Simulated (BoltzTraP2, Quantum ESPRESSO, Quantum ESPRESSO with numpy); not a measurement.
# CsH (invented, NiAs type): band edges, effective masses and transport, part 2 of 3

How do electrons and holes move in CsH (invented, NiAs type)? Find the band edges, their curvature and the transport coefficients against doping.

Quantum ESPRESSO 7.5; DFT PBEsol, scalar-relativistic, plane waves, PseudoDojo norm-conserving pseudopotentials.

So far. Step 6 (Bands along a path): On this path the gap is direct, 2.00 eV, with the valence top at M and the conduction bottom at M. Step 7 (Curvature at the band edges): The refined gap is 2.000 eV, within a few meV of the value on the ground-state mesh. Spin–orbit coupling is left out, and with these heavy atoms it can move the edges and change the masses.

## (8) Transport from the interpolated bands

The bands are interpolated by star functions and summed on a fine mesh. With rigid bands and one relaxation time τ, the Seebeck coefficient is free of τ and the conductivities scale with it.

This step: DFT PBEsol, scalar-relativistic, plane waves, PseudoDojo norm-conserving pseudopotentials (Quantum ESPRESSO with numpy post-processing).

This step gave:

| Quantity | Value |
| --- | --- |
| hole density-of-states mass at 300 K | 1.42 m_e, all valleys |
| electron density-of-states mass at 300 K | 1.09 m_e, all valleys; rough where light |
| gap used | 2.000 eV |

Rigid bands, constant relaxation time; rows that the mesh does not resolve are left out; y agrees with x. Transport, by row, the first 40 of 48 rows:

```
T (K)  doping (cm^-3, + holes)  mu - E_VBM (eV)  S x (uV/K)  S z (uV/K)  sigma/tau x (1/(Ω m s))  sigma/tau z (1/(Ω m s))  kappa_e/tau x (W/(m K s))  kappa_e/tau z (W/(m K s))  S² sigma/tau x (W/(m K² s))  S² sigma/tau z (W/(m K² s))  R_H, B along z (cm³/C)  Lorenz number (1e-8 V²/K²)  conductivity mass (m_e)  minority/majority carriers  mean S with tau ~ 1/DOS (uV/K)
  300                 -1.00e21            2.313       -34.8       -35.1                  5.44e19                  3.26e19                    3.88e14                    2.44e14                      6.57e10                      4.02e10                -0.00618                        2.41                    0.598                    5.80e-41                             -18
  300                 -3.00e20            2.145       -70.6       -64.5                  1.76e19                  1.22e19                    1.20e14                    7.91e13                      8.77e10                      5.05e10                 -0.0205                        2.24                    0.535                    1.30e-37                           -42.7
  300                 -1.00e20            2.063      -129.1      -129.9                  6.04e18                  4.24e18                    3.75e13                    2.50e13                      1.01e11                      7.15e10                 -0.0613                        2.04                    0.518                    9.40e-36                           -95.2
  300                 -3.00e19            2.011      -215.9      -220.5                  1.84e18                  1.26e18                    1.06e13                    7.05e12                      8.57e10                      6.11e10                  -0.205                        1.91                    0.514                    2.40e-34                          -176.5
  300                 -1.00e19            1.976      -305.1      -311.1                  6.16e17                  4.16e17                    3.46e12                    2.28e12                      5.74e10                      4.03e10                  -0.615                        1.86                    0.513                    2.70e-33                          -263.1
  300                 -3.00e18            1.942      -406.9      -413.4                  1.85e17                  1.24e17                    1.03e12                    6.78e11                      3.07e10                      2.13e10                   -2.05                        1.84                    0.512                    3.30e-32                          -363.8
  300                 -1.00e18            1.913        -501      -507.6                  6.18e16                  4.14e16                    3.42e11                    2.25e11                      1.55e10                      1.07e10                   -6.16                        1.83                    0.512                    3.00e-31                          -457.5
  300                 -1.00e17            1.854      -699.1      -705.8                  6.18e15                  4.14e15                    3.41e10                    2.25e10                       3.02e9                       2.06e9                   -61.6                        1.83                    0.512                    3.10e-29                          -655.5
  300                  1.00e17           0.1565       733.6       739.8                  4.09e15                  4.18e15                    2.25e10                    2.31e10                       2.20e9                       2.29e9                    57.8                        1.84                    0.684                    3.10e-29                           685.6
  300                  1.00e18           0.0967       535.4       541.5                  4.09e16                  4.18e16                    2.25e11                    2.31e11                      1.17e10                      1.23e10                    5.78                        1.84                    0.684                    3.10e-31                           487.5
  300                  3.00e18           0.0679       441.1       447.2                  1.23e17                  1.25e17                    6.77e11                    6.95e11                      2.39e10                      2.51e10                    1.93                        1.84                    0.684                    3.30e-32                           393.3
  300                  1.00e19           0.0353       338.8       344.7                  4.08e17                  4.18e17                    2.27e12                    2.33e12                      4.68e10                      4.97e10                   0.578                        1.86                    0.686                    2.80e-33                           291.5
  300                  3.00e19           0.0028         248       253.4                  1.21e18                  1.25e18                    6.90e12                    7.11e12                      7.46e10                      8.05e10                   0.193                        1.89                    0.689                    2.70e-34                             202
  300                  1.00e20           -0.042       156.9       160.5                  3.94e18                  4.16e18                    2.38e13                    2.47e13                      9.71e10                      1.07e11                  0.0577                           2                    0.702                    1.40e-35                           113.6
  300                  3.00e20          -0.1047        92.3          92                  1.11e19                  1.20e19                    7.38e13                    7.78e13                      9.47e10                      1.01e11                  0.0193                         2.2                    0.742                    4.20e-37                            49.4
  300                  1.00e21          -0.2166        51.1        49.1                  3.16e19                  3.31e19                    2.21e14                    2.35e14                      8.24e10                      7.96e10                 0.00584                        2.35                    0.879                    1.70e-39                            12.8
  600                 -1.00e21            2.305         -68       -72.1                  5.36e19                  3.34e19                    7.29e14                    4.97e14                      2.48e11                      1.73e11                -0.00619                        2.32                    0.601                    5.70e-21                           -36.9
  600                 -3.00e20            2.129      -128.7      -121.4                  1.73e19                  1.15e19                    2.16e14                    1.43e14                      2.86e11                      1.69e11                 -0.0205                        2.08                    0.552                    5.80e-19                             -86
  600                 -1.00e20            2.032      -205.8      -200.6                  5.89e18                  4.02e18                    6.90e13                    4.46e13                      2.49e11                      1.62e11                 -0.0615                        1.93                    0.535                    1.10e-17                          -159.7
  600                 -3.00e19            1.955      -302.6      -299.2                  1.78e18                  1.22e18                    2.02e13                    1.30e13                      1.63e11                      1.09e11                  -0.205                        1.86                     0.53                    1.70e-16                          -254.7
  600                 -1.00e19            1.893      -395.1      -392.4                  5.96e17                  4.07e17                    6.68e12                    4.27e12                      9.31e10                      6.27e10                  -0.615                        1.84                    0.528                    1.60e-15                          -346.6
  600                 -3.00e18             1.83      -498.2      -495.7                  1.79e17                  1.22e17                    2.00e12                    1.28e12                      4.44e10                      3.00e10                   -2.05                        1.83                    0.528                    1.90e-14                          -449.4
  600                 -1.00e18            1.772      -592.6      -590.2                  5.97e16                  4.07e16                    6.65e11                    4.25e11                      2.10e10                      1.42e10                   -6.15                        1.83                    0.528                    1.70e-13                          -543.8
  600                 -1.00e17            1.653      -790.9      -788.5                  5.97e15                  4.07e15                    6.65e10                    4.25e10                       3.74e9                       2.53e9                   -61.5                        1.83                    0.528                    1.70e-11                          -742.1
  600                  1.00e17           0.3711       832.2       835.1                  3.68e15                  3.88e15                    4.08e10                    4.41e10                       2.55e9                       2.71e9                    58.7                        1.86                    0.752                    1.70e-11                           770.1
  600                  1.00e18            0.252       633.9       636.7                  3.68e16                  3.88e16                    4.08e11                    4.41e11                      1.48e10                      1.57e10                    5.87                        1.86                    0.753                    1.70e-13                           571.7
  600                  3.00e18           0.1949       539.4       542.2                  1.10e17                  1.16e17                    1.22e12                    1.32e12                      3.21e10                      3.42e10                    1.96                        1.87                    0.753                    1.90e-14                           477.2
  600                  1.00e19           0.1318       436.2         439                  3.67e17                  3.88e17                    4.08e12                    4.42e12                      6.98e10                      7.47e10                   0.587                        1.87                    0.754                    1.70e-15                           374.1
  600                  3.00e19           0.0724       343.2       345.7                  1.09e18                  1.16e18                    1.23e13                    1.33e13                      1.29e11                      1.38e11                   0.196                        1.88                    0.758                    1.80e-16                             281
  600                  1.00e20           0.0016         245         247                  3.58e18                  3.80e18                    4.09e13                    4.48e13                      2.15e11                      2.32e11                  0.0588                        1.93                    0.771                    1.30e-17                           182.6
  600                  3.00e20          -0.0773       164.6         166                  1.02e19                  1.09e19                    1.21e14                    1.36e14                      2.77e11                      3.01e11                  0.0197                        2.01                    0.809                    9.70e-19                           101.3
  600                  1.00e21          -0.1983          96       101.5                  2.95e19                  3.15e19                    3.61e14                    4.39e14                      2.72e11                      3.24e11                 0.00595                        2.14                    0.935                    2.80e-20                            35.6
  900                 -1.00e21            2.291       -98.6      -105.9                  5.26e19                  3.39e19                    1.02e15                    7.16e14                      5.11e11                      3.80e11                 -0.0062                        2.21                    0.608                    4.10e-14                           -57.4
  900                 -3.00e20            2.101      -172.9        -170                  1.68e19                  1.10e19                    3.02e14                    2.10e14                      5.02e11                      3.18e11                 -0.0206                        2.03                    0.569                    1.60e-12                          -122.9
  900                 -1.00e20            1.984      -256.9      -252.8                  5.72e18                  3.81e18                    9.84e13                    6.74e13                      3.77e11                      2.43e11                 -0.0617                        1.93                    0.555                    2.10e-11                          -204.4
  900                 -3.00e19            1.878      -356.6      -352.7                  1.73e18                  1.16e18                    2.92e13                    1.98e13                      2.20e11                      1.44e11                  -0.206                        1.88                     0.55                    2.80e-10                          -303.2
  900                 -1.00e19             1.79        -450      -446.2                  5.77e17                  3.87e17                    9.70e12                    6.56e12                      1.17e11                      7.70e10                  -0.617                        1.87                    0.548                     2.60e-9                          -396.3
  900                 -3.00e18            1.695      -553.4      -549.6                  1.73e17                  1.16e17                    2.91e12                    1.96e12                      5.31e10                      3.51e10                   -2.06                        1.87                    0.548                     2.90e-8                          -499.6
  900                 -1.00e18            1.609      -647.9      -644.2                  5.78e16                  3.87e16                    9.68e11                    6.55e11                      2.43e10                      1.61e10                   -6.17                        1.87                    0.548                     2.60e-7                          -594.1
  900                 -1.00e17            1.431      -846.3      -842.5                  5.78e15                  3.87e15                    9.73e10                    6.60e10                       4.14e9                       2.75e9                   -61.7                        1.88                    0.548                     2.70e-5                          -792.4
```

Mean of the diagonal. Table of Seebeck coefficient by p-type doping:

```
p-type doping (cm^-3)  300 K (μV/K)  600 K (μV/K)  900 K (μV/K)
               1.0e17           736           833           895
               1.0e18           537           635           697
               3.0e18           443           540           602
               1.0e19           341           437           499
               3.0e19           250           344           405
               1.0e20           158           246           305
               3.0e20          92.2           165           218
               1.0e21          50.4          97.8           136
```

The density of states has structure finer than the step of the table below, so its rows give means over 0.2 eV, whole bins alone (the curve runs from -1.5 to 3.48 eV). Peaks (eV: height): -0.66: 6.48, 3.36: 5.79.

The density of states by energy, zero at the valence-band maximum; means over each step:

```
energy (eV)  density of states (states/eV/cell)
       -1.4                               0.561
       -1.2                                1.96
       -1.0                                3.64
       -0.8                                4.58
       -0.6                                5.20
       -0.4                                2.51
       -0.2                               0.968
        0.0                               0.152
        0.2                                   0
        0.4                                   0
        0.6                                   0
        0.8                                   0
        1.0                                   0
        1.2                                   0
        1.4                                   0
        1.6                                   0
        1.8                                   0
        2.0                               0.100
        2.2                               0.458
        2.4                               0.776
        2.6                                1.12
        2.8                                1.61
        3.0                                2.31
        3.2                                3.20
```

Settings: bands on 18×18×8 points, 1205 star functions (5 a point), sums on 105×105×50; no shift of the gap.

The thermal density-of-states mass of electrons, 1.1 mₑ, agrees with 1.1 mₑ from the curvature and the valley count.

Measured cost of this study's runs, whether or not they are used above (Quantum ESPRESSO's pw.x, PBEsol, CsH, 4 atoms, cutoff 72 Ry), all on 4 MPI ranks of Arm Neoverse V2, shared host:

| run | k-mesh | dense mesh | runs | wall time |
| --- | --- | --- | --- | --- |
| SCF | 6×6×4 | – | 2 | 11 to 15 s each |
| cell relaxation | 6×6×4 | – | 1 | 2.4 min |
| states at fixed density | 18×18×8 | 18×18×8 | 1 | 2.4 min |
| bands at fixed density | – | – | 2 | 58 s to 2.7 min each |

Each time is that of one step. Some steps read the files of earlier runs, which need not all be listed here.

(Part 2 of 3 ends here.)

[Launcher and loader lines and one remark on files are left out of these logs.]

[Logs are printed without paths, hosts, clocks, repeated set-up lines and the standing remarks that a program may print on its own settings, such as how far it seeks lower states.]

[Hosts, paths, dates, database ids (printed as entryN), source tags and the programs' standing remarks are cut or masked in the printed files.]
